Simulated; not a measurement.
# Electron–phonon scattering in Ir(100) film of 2 layers, part 2 of 4

Question: is the lattice of Ir(100) film of 2 layers stable, and if so, what are its coupling constant and resistivity?

DFT PBE, scalar-relativistic, plane waves, PAW; PAW set soft_1.

So far: The starting structure; Rough relaxation.

**3. Relaxing cell and atoms**

The structure is brought to rest under this functional.

File input.yaml:

```yaml
crystal:
  lattice:
    - [2.6619691146, 0.0, 0.0]
    - [0.0, 2.6619691146, 0.0]
    - [0.0, 0.0, 27.6400002288]
  atoms:
    - { symbol: Ir, position: [0.0, 0.0, 0.2010396606] }
    - { symbol: Ir, position: [0.5, 0.5, 0.2663988305] }
  periodic: [true, true, false]
kpoints:
  mp_grid: { grid: [12, 12, 1] }
hamiltonian:
  xc: pbe
  pseudopotentials: { kind: paw, paw: { folder: soft_1 } }
scf:
  occupations: { method: gaussian, width: 0.1 }
output:
  forces: true
  stress: true
  eigenvalues: true
  write_density: true
  write_potential: true
  elf: true
  volumetric_format: npy
relax:
  adjacent_minimum: "off"
  f_tol: 0.005
  max_steps: 80
  cell: { stress_2d_tol: 0.02 }
```

On the command line:

```sh
dft run input.yaml --threads 4 --pin off --max-ram 20480MiB --backend cpu --events-out ev --progress --plain --runs-dir out
```

Numbers of over 12 decimals in the logs are rounded to 6 here.

Output:

```text
[the first part of the log is left out]
  E_hartree    = 42965.339129
  E_xc         = -457.568808
  E_vxc        = -509.295935  (∫ρ·V_xc dr)
  E_paw        = -18530.906892  (= ΣΔE_a)
  E_vpaw       = -562.035098  (= ΣTr[D̂ρ^β])
  E_aug_tail   = 0.000703  (compensation charges beyond the density's cutoff)
  E_ewald      = 38224.198359
  E_smearing   = -0.020738  (= −TS)
  E_closure    = 0.000000  (closes the sum)
  Σ components = -23871.052119   (vs F -23871.052119, Δ=0.00e0)
--- Forces (eV/Å), atoms counted from 1 ---
  atom   1  Ir     0.00000000     0.00000000    -0.00058135
  atom   2  Ir     0.00000000     0.00000000     0.00058135
  max |Σ_I F_I| component: 0.00e0 eV/Å
--- 2D stress c σ (N/m, compression-positive) ---
        0.011297       0.000000       0.000000
        0.000000       0.011297       0.000000
        0.000000       0.000000       0.000000
  P = ½ c Tr σ = 0.0113 N/m
--- Band table (eV; the first three rows and the last of 28) ---
[...]
--- Relaxed structure (3 steps of the walk, 3 accepted, 1 SCFs on fresh bases) ---
[...]
cell:  # Å, volume = 195.3829 Å³
    - [2.658730, 0, 0.0]
    - [0, 2.658730, 0.0]
    - [0.0, 0.0, 27.6400002288]
  atoms:
    - { symbol: Ir, position: [0.0, 0.0, 0.200877] }
    - { symbol: Ir, position: [0.5, 0.5, 0.266561] }
```

It took 12 s on 4 threads of Arm Neoverse V1, shared host; peak memory 0.5 GiB.

Relaxation path:

```
step  energy less that of the first step (eV)  largest force component (eV/Å)  volume (Å³)
   1                                   0.0000                          0.0648       195.86
   2                                  -0.0003                          0.0280       195.58
   3                                  -0.0003                          0.0005       195.38
   4                                  -0.0003                          0.0006       195.38
```

The log counts 1 steps on a newly chosen plane-wave basis, not all of them marked here; energy and pressure can jump at such steps.

```
cell as run  before  after  change
      a (Å)   2.662  2.659  -0.1 %
      b (Å)   2.662  2.659  -0.1 %
```

Final coordinates:

```cif
data_structure
_symmetry_space_group_name_H-M 'P 1'
_symmetry_Int_Tables_number 1
_cell_length_a 2.6587
_cell_length_b 2.6587
_cell_length_c 27.6400
_cell_angle_alpha 90.000
_cell_angle_beta 90.000
_cell_angle_gamma 90.000
_cell_volume 195.38
loop_
_atom_site_label
_atom_site_type_symbol
_atom_site_fract_x
_atom_site_fract_y
_atom_site_fract_z
_atom_site_occupancy
Ir1 Ir 0.00000 0.00000 0.20088 1
Ir2 Ir 0.50000 0.50000 0.26656 1
```

Electrostatic potential energy in the ca plane at fractional y = 0.000, with atoms of Ir within 0.2 Å of it. With pseudopotentials it is smooth inside the atoms' cores, unlike the true potential.

Values in eV, 5 rows by 16 columns, each cell a mean:
```
  0   0   0  -1 -12 -60 -32  -4  -1   0   0   0   0   0   0   0
  0   0   0   0  -5 -26 -13  -7  -3   0   0   0   0   0   0   0
  0   0   0   0  -3 -11  -8  -8  -3   0   0   0   0   0   0   0
  0   0   0   0  -7 -42 -19  -6  -2   0   0   0   0   0   0   0
  0   0   0  -1 -15 -62 -36  -3  -1   0   0   0   0   0   0   0
```
Columns run along c (16.0 Å, from fractional 0.00 to 0.58 of the cell; values clipped at the 3rd and 97th percentile), rows up along a (2.7 Å). Atoms in or near the plane, at fractional coordinates: Ir at (0.20, 0.00).

ELF in the ca plane at fractional y = 0.000, with atoms of Ir within 0.2 Å of it. It is the smooth field of the valence electrons, not physical close to the nuclei.

Ten even steps from '0' (0.00) to '9' (0.57), each cell a mean:
```
00000000012458989854333321000000000000000000
00000000012346898654455432100000000000000000
00000000012345665445566542100000000000000000
00000000012467764444577643100000000000000000
00000000012455654445567642100000000000000000
00000000012345787554555532100000000000000000
00000000012357999754444431100000000000000000
00000000012469979953333321000000000000000000
```
Columns run along c (16.0 Å, from fractional 0.00 to 0.58 of the cell), rows up along a (2.7 Å). Atoms in or near the plane, at fractional coordinates: Ir at (0.20, 0.00).

Valence density in the ca plane at fractional y = 0.000, with atoms of Ir within 0.2 Å of it. It is the smooth field of the valence electrons, not physical close to the nuclei.

Values in e/Å³, 5 rows by 16 columns, each cell a mean:
```
0.0 0.0 0.0 0.0 0.5 6.3 2.2 0.2 0.1 0.0 0.0 0.0 0.0 0.0 0.0 0.0
0.0 0.0 0.0 0.0 0.2 1.4 0.6 0.4 0.1 0.0 0.0 0.0 0.0 0.0 0.0 0.0
0.0 0.0 0.0 0.0 0.1 0.5 0.4 0.4 0.2 0.0 0.0 0.0 0.0 0.0 0.0 0.0
0.0 0.0 0.0 0.0 0.3 2.7 1.0 0.3 0.1 0.0 0.0 0.0 0.0 0.0 0.0 0.0
0.0 0.0 0.0 0.0 0.6 7.7 2.8 0.2 0.1 0.0 0.0 0.0 0.0 0.0 0.0 0.0
```
Columns run along c (16.0 Å, from fractional 0.00 to 0.58 of the cell), rows up along a (2.7 Å). Atoms in or near the plane, at fractional coordinates: Ir at (0.20, 0.00).

**4. Tight relaxation**

Residual forces and stress shift phonon frequencies, so the cell is relaxed again, with tight thresholds and the mesh and smearing of this input.

input.yaml, the sections that differ from step 3:

```yaml
crystal:
  lattice:
    - [2.6587300704, 0.0, 0.0]
    - [0.0, 2.6587300704, 0.0]
    - [0.0, 0.0, 27.6400002288]
  atoms:
    - { symbol: Ir, position: [0.0, 0.0, 0.2008771355] }
    - { symbol: Ir, position: [0.5, 0.5, 0.2665613556] }
  periodic: [true, true, false]
scf:
  occupations: { method: methfessel_paxton, width: 0.2 }
relax:
  adjacent_minimum: "off"
  f_tol: 0.001
  max_steps: 60
  cell: { stress_2d_tol: 0.002 }
# kpoints, hamiltonian, output: as in step 3
```

Output:

```text
[the first part of the log is left out]
  E_hartree    = 42942.925774
  E_xc         = -457.566419
  E_vxc        = -509.293020  (∫ρ·V_xc dr)
  E_paw        = -18530.902958  (= ΣΔE_a)
  E_vpaw       = -562.028912  (= ΣTr[D̂ρ^β])
  E_aug_tail   = 0.000703  (compensation charges beyond the density's cutoff)
  E_ewald      = 38201.993212
  E_smearing   = -0.007305  (= −TS)
  E_closure    = 0.000000  (closes the sum)
  Σ components = -23871.042609   (vs F -23871.042609, Δ=0.00e0)
--- Forces (eV/Å), atoms counted from 1 ---
  atom   1  Ir    -0.00000000     0.00000000     0.00002071
  atom   2  Ir    -0.00000000     0.00000000    -0.00002071
  max |Σ_I F_I| component: 4.04e-28 eV/Å
--- 2D stress c σ (N/m, compression-positive) ---
       -0.000073       0.000000       0.000000
        0.000000      -0.000073       0.000000
        0.000000       0.000000       0.000000
  P = ½ c Tr σ = -0.0001 N/m
--- Band table (eV; the first three rows and the last of 28) ---
[...]
--- Relaxed structure (4 steps of the walk, 4 accepted, 1 SCFs on fresh bases) ---
[...]
cell:  # Å, volume = 195.5304 Å³
    - [2.659733, 0, 0.0]
    - [0, 2.659733, 0.0]
    - [0.0, 0.0, 27.6400002288]
  atoms:
    - { symbol: Ir, position: [0.0, 0.0, 0.200924] }
    - { symbol: Ir, position: [0.5, 0.5, 0.266515] }
```

Elapsed: 14 s, on 4 threads; peak memory 0.51 GiB.

Little changed from the start: no atom moved by 0.005 Å and no cell edge by 0.1 %.

ELF in the ca plane at fractional y = 0.000, with atoms of Ir within 0.2 Å of it. It is the smooth field of the valence electrons, not physical close to the nuclei.

Ten even steps from '0' (0.00) to '9' (0.57), each cell a mean:
```
00000000012458989854333321000000000000000000
00000000012346898654455432100000000000000000
00000000012345665445566542100000000000000000
00000000012466764444577643100000000000000000
00000000012455654445567642100000000000000000
00000000012345787554555532100000000000000000
00000000012357999754444431100000000000000000
00000000012469979953333321000000000000000000
```
Columns run along c (16.0 Å, from fractional 0.00 to 0.58 of the cell), rows up along a (2.7 Å). Atoms in or near the plane, at fractional coordinates: Ir at (0.20, 0.00).

Electrostatic potential energy in the ca plane at fractional y = 0.000, with atoms of Ir within 0.2 Å of it. With pseudopotentials it is smooth inside the atoms' cores, unlike the true potential.

Ten even steps from '0' (-62 eV) to '9' (0 eV), each cell a mean:
```
99999999999983000279999999999999999999999999
99999999999986201589999999999999999999999999
99999999999998656888889999999999999999999999
99999999999999888888889999999999999999999999
99999999999998877888889999999999999999999999
99999999999997423688999999999999999999999999
99999999999984000379999999999999999999999999
99999999999983000179999999999999999999999999
```
Columns run along c (16.0 Å, from fractional 0.00 to 0.58 of the cell; values clipped at the 3rd and 97th percentile), rows up along a (2.7 Å). Atoms in or near the plane, at fractional coordinates: Ir at (0.20, 0.00).

Valence density in the ca plane at fractional y = 0.000, with atoms of Ir within 0.2 Å of it. It is the smooth field of the valence electrons, not physical close to the nuclei.

Values in e/Å³, 5 rows by 16 columns, each cell a mean:
```
0.0 0.0 0.0 0.0 0.5 6.3 2.2 0.2 0.1 0.0 0.0 0.0 0.0 0.0 0.0 0.0
0.0 0.0 0.0 0.0 0.2 1.4 0.6 0.4 0.1 0.0 0.0 0.0 0.0 0.0 0.0 0.0
0.0 0.0 0.0 0.0 0.1 0.5 0.4 0.4 0.2 0.0 0.0 0.0 0.0 0.0 0.0 0.0
0.0 0.0 0.0 0.0 0.3 2.7 1.0 0.3 0.1 0.0 0.0 0.0 0.0 0.0 0.0 0.0
0.0 0.0 0.0 0.0 0.6 7.7 2.8 0.2 0.1 0.0 0.0 0.0 0.0 0.0 0.0 0.0
```
Columns run along c (16.0 Å, from fractional 0.00 to 0.58 of the cell), rows up along a (2.7 Å). Atoms in or near the plane, at fractional coordinates: Ir at (0.20, 0.00).

**5. Phonons: q 2×2×1, k 6×6×1**

Before any scattering is computed, the phonons show whether the structure is a minimum.

input.yaml, the sections that differ from step 4:

```yaml
crystal:
  lattice:
    - [2.6597333852, 0.0, 0.0]
    - [0.0, 2.6597333852, 0.0]
    - [0.0, 0.0, 27.6400002288]
  atoms:
    - { symbol: Ir, position: [0.0, 0.0, 0.2009236555] }
    - { symbol: Ir, position: [0.5, 0.5, 0.2665148356] }
  periodic: [true, true, false]
kpoints:
  mp_grid: { grid: [6, 6, 1] }
output:
  eigenvalues: true
phonons:
  method: dfpt
  qmesh: [2, 2, 1]
  temperatures: { t_max: 1000, t_step: 50 }
  qpath:
    path: [[0.0, 0.0, 0.0], [0.0, 0.5, 0.0], [0.5, 0.5, 0.0], [0.0, 0.0, 0.0]]
    npoints: 10
# hamiltonian, scf: as in step 4
# relax: removed
```

Output:

```text
Warning: crystal.symmetry: narrowed to the stabiliser of the run's FFT grids — unitary ops 16 → 8. A phonons.method: dfpt run fills in the rows of the dynamical matrix that it does not solve by its symmetry operations, which is exact only for operations that map its FFT grids onto themselves: filled in by any other, the frequencies could depend on the order in which like atoms are typed, or, by more than the grids' own error, on where the crystal sits among the grids' points. Excluded: 8 operations. The run can therefore solve more perturbations, solve them on more k-points, or both, and cost more. [rest of the remark cut]
[...]
Crystal: 2 atoms, lattice volume = 195.530 Å³
Basis set: ecut = 420 eV, 3841 PW (Γ), exchange–correlation on 36×36×384 points (8 copies of the dense FFT grid, shifted against one another)
Bands: 21, of which v1, the nominal top of the filled ones, is band 17 counted from 1 (16 counted from 0)
Symmetry: 16 space group operations
k-points: 10 of 36 (irreducible under 8 space group operations)
[...]
SCF iter   1: F=—  HF=-23871.392666 eV  |F-HF|=—  |Δ(HF+E_count)|=         —  Δρ=1.70e-2  dr2=1.58e0  ethr=3.10e-3  ⟨swp⟩=12.8  Hψ=1813  notcnv=0
[...]
SCF iter  12: F=-23871.037382 eV  HF=-23871.037382 eV  |F-HF|=3.06e-10  |Δ(HF+E_count)|=  5.28e-10  S|Δr|=    0.00e0  Δρ=9.85e-8  dr2=7.32e-12  ethr=1.00e-12  ⟨swp⟩=16.6  Hψ=2313  notcnv=0
SCF 1 converged in 12 iterations: F = -23871.037382 eV  dr2 = 7.32e-12
[...]
NSCF: frozen V_eff on 10 k-points
WARN: eigensolver did not converge (k=7): 1 band(s) unlocked after 2 eigensolves, warm-restarted (20 sweeps on the last) at ethr=1.50e-12 eV (storage-precision floor; scheduled 1.00e-12 eV) (lowest unlocked band 20, counted from 0; max residual 2.96e-3 eV among the unlocked bands, 2.96e-3 eV over every band; other slots of this pass that fall short are told together in one closing line; warning suppressed until the next SCF loop or pass starts)
WARN: eigensolver did not converge in 2 slots of this pass, the one above among them; of largest residual over every band (k=7): 1 band(s) unlocked (lowest unlocked band 20, counted from 0; max residual 2.96e-3 eV among the unlocked bands, 2.96e-3 eV over every band); of lowest unlocked band (k=7): band 20
[...]
DFPT response loops at q = (0, 0, 0) (fractional): preconditioner auto → none (partly filled bands, converged f_vac=0.777); β = 0.50; Broyden in place of MSR1
[...]
SCF converged after 12 iterations
Stability not checked: this state was not tested for a lower state beside it, because cold or Methfessel-Paxton smearing, or corrected tetrahedra, fill the levels in a way that the test cannot read (fill_not_monotonic; see scf.lower_state_search)
Free energy (F): -23871.037382 eV
[...]
Internal energy: -23871.015634 eV  (E = F + TS)
E sigma→0 (E₀):  -23871.031945 eV
Entropy (-TS):   -0.021749 eV (-10.874 meV/atom)
Fermi energy:    -5.875599 eV
[...]
--- Band table (eV; the first three rows and the last of 10) ---
  k-point 0: bands = [... 13 lower, -8.0535, -7.3497, -7.2170, -5.8570, -4.7756, -4.7756, -4.4464, -3.9695]
  k-point 1: bands = [... 13 lower, -8.0263, -7.3054, -6.7368, -6.5733, -6.0748, -4.9746, -4.4785, -1.9359]
  k-point 2: bands = [... 13 lower, -8.2011, -8.0569, -7.8846, -5.8308, -5.4072, -4.5490, -4.4288, 0.0507]
  k-point 9: bands = [... 13 lower, -6.6286, -5.6213, -5.6213, -3.3329, -3.3329, -0.7404, -0.7404, 4.5113]
--- Phonons (Γ-DFPT): 4 representative perturbations + reference (Σ response iterations 23) ---
  ASR residual: 8.534e-5 → 0.000e0 eV/Å²; symmetrization residual: 1.283e-5 eV/Å²
  The last average, over the group as it would stand without the narrowing to the FFT grids, took up to 1.776e-15 eV/Å² of the zone centre's force constants
  ASR residual per site (eV/Å²): 8.53e-5 8.47e-5
  Γ frequencies (cm⁻¹): 0.00 0.00 0.00 155.70 155.70 174.98
--- Phonons (arbitrary-q DFPT): 3 irreducible q on the 2×2×1 mesh ---
  q = [0.0000, 0.0000, 0.0000] (star 1, of the zone-centre solve; hermiticity 2.37e-6, symmetrization 5.28e-13, taken by the last average 1.64e-16): -0.00 0.00 0.00 155.70 155.70 174.98
  q = [0.0000, -0.5000, 0.0000] (star 2, 6 solved perturbations on 16 of 36 k-point pairs; hermiticity 1.56e-6, symmetrization 2.45e-9, taken by the last average 9.55e-8): 93.98 93.98 106.01 106.01 195.02 195.02
  q = [-0.5000, -0.5000, 0.0000] (star 1, 4 solved perturbations in 52 linear systems a pass and spin channel, the states on 16 of 36 k-point pairs; hermiticity 1.60e-6, symmetrization 2.36e-9, taken by the last average 1.98e-8): 153.11 153.11 161.97 161.97 168.84 168.84
  sum rule: each row above includes the acoustic sum rule's correction from the zone centre's row sums; it moved no ω² by more than (0.35 cm⁻¹)²
  mesh force constants: q→R imaginary residual 1.94e-17; ASR residual 8.534e-5 → 0.000e0 eV/Å²; symmetrization residual 3.553e-15 eV/Å²
  interpolated dispersion: 31 rows × 6 modes
  density of states and harmonic sums: on the 24×24×1 q-mesh, interpolated from the force constants of a 2×2×1 supercell (no non-analytic term)
  largest difference from the sums on the solved wave vectors: F 1.80e-1 eV, S 2.45e-4 and C_V 6.42e-5 eV/K
  zero-point energy: 0.048973 eV/cell   skipped modes (ω ≤ 0): 3   left out of the sums: 8.68e-4 of the cell's modes: C_V's classical limit lies that fraction below 3 k_B per atom; for a crystal, a wire or a layer, F and S can be off by more, and a phonons.interpolated_qmesh denser along its periods is the remedy for the sampling
```

It took 33 s on 4 threads; peak memory 0.68 GiB.

Numbers from this step:

* zero point energy: 0.04897 eV/cell
* share of imaginary modes in the plain interpolation between solved wavevectors: 0
* highest frequency, solved or plainly interpolated: 196.1 cm⁻¹

Solved on the 2×2×1 mesh alone; all other wavevectors are interpolated. Phonon branches along the path, in cm⁻¹:

```
  point  branch 1  branch 2  branch 3  branch 4  branch 5  branch 6
      Γ         0         0         0       156       156       175
halfway        45        56        92       142       176       181
      X        94        94       106       106       195       195
halfway       122       122       137       137       186       186
      M       153       153       162       162       169       169
halfway        80       101       113       165       171       176
      Γ         0         0         0       156       156       175
```

The phonon branches as a text plot (rows in cm⁻¹):

```
    192 |           *************
    184 |       *******          ***
    176 |***********                ***    **********************
    168 |    **                        ********************
    159 |****                         *******          **********
    151 | *****                     ** ******
    143 |      ***                **  *    *****
    135 |         **             *  **       *****
    127 |           ***        ** **              **
    118 |              **     *  *              ****
    110 |                 **** **                   ***
    102 |         ********  ***                   *****
     94 |       **     *****                           **
     86 |            ****                              **
     78 |      *    ***                             ***  **
     69 |         ***                                    **
     61 |    **                                        **
     53 |       ****                                       ***
     45 |  **  ***                                         ***
     37 |    ***                                         **
     29 |                                                     **
     20 | *****                                            *****
     12 | ***                                                 **
      4 |**                                                     *
         Γ               X               M                      Γ
```

Lowest modes at the softest wavevector of the mesh. Modes at q = (0.000, 0.500, 0.000):

```
mode  frequency (cm⁻¹)
   1              94.0
   2              94.0
   3             106.0
   4             106.0
   5             195.0
   6             195.0
```

Displacements in mode 2 (94.0 cm⁻¹), the largest set to 1, in the home cell (x, y, z of the real part, then of the imaginary part):
```
Ir1  0.00  0.13  0.99  0.00 -0.29  0.11
Ir2  0.00  0.58  0.23  0.00  0.07 -0.50
```

Displacements in mode 6 (195.0 cm⁻¹), the largest set to 1, in the home cell (x, y, z of the real part, then of the imaginary part):
```
Ir1  0.00  0.65  0.58  0.00  0.07 -0.03
Ir2  0.00 -1.00 -0.38  0.00  0.05 -0.04
```

Among the solved wavevectors the lowest mode, translations apart, is 94 cm⁻¹, so these are real on this k mesh.

(Part 2 of 4 ends here.)

[Logs are printed without paths, hosts, clocks, repeated set-up lines and the standing remarks that a program may print on its own settings, such as how far it seeks lower states.]

[Hosts, paths, dates, database ids (printed as entryN), source tags and the programs' standing remarks are cut or masked in the printed files.]
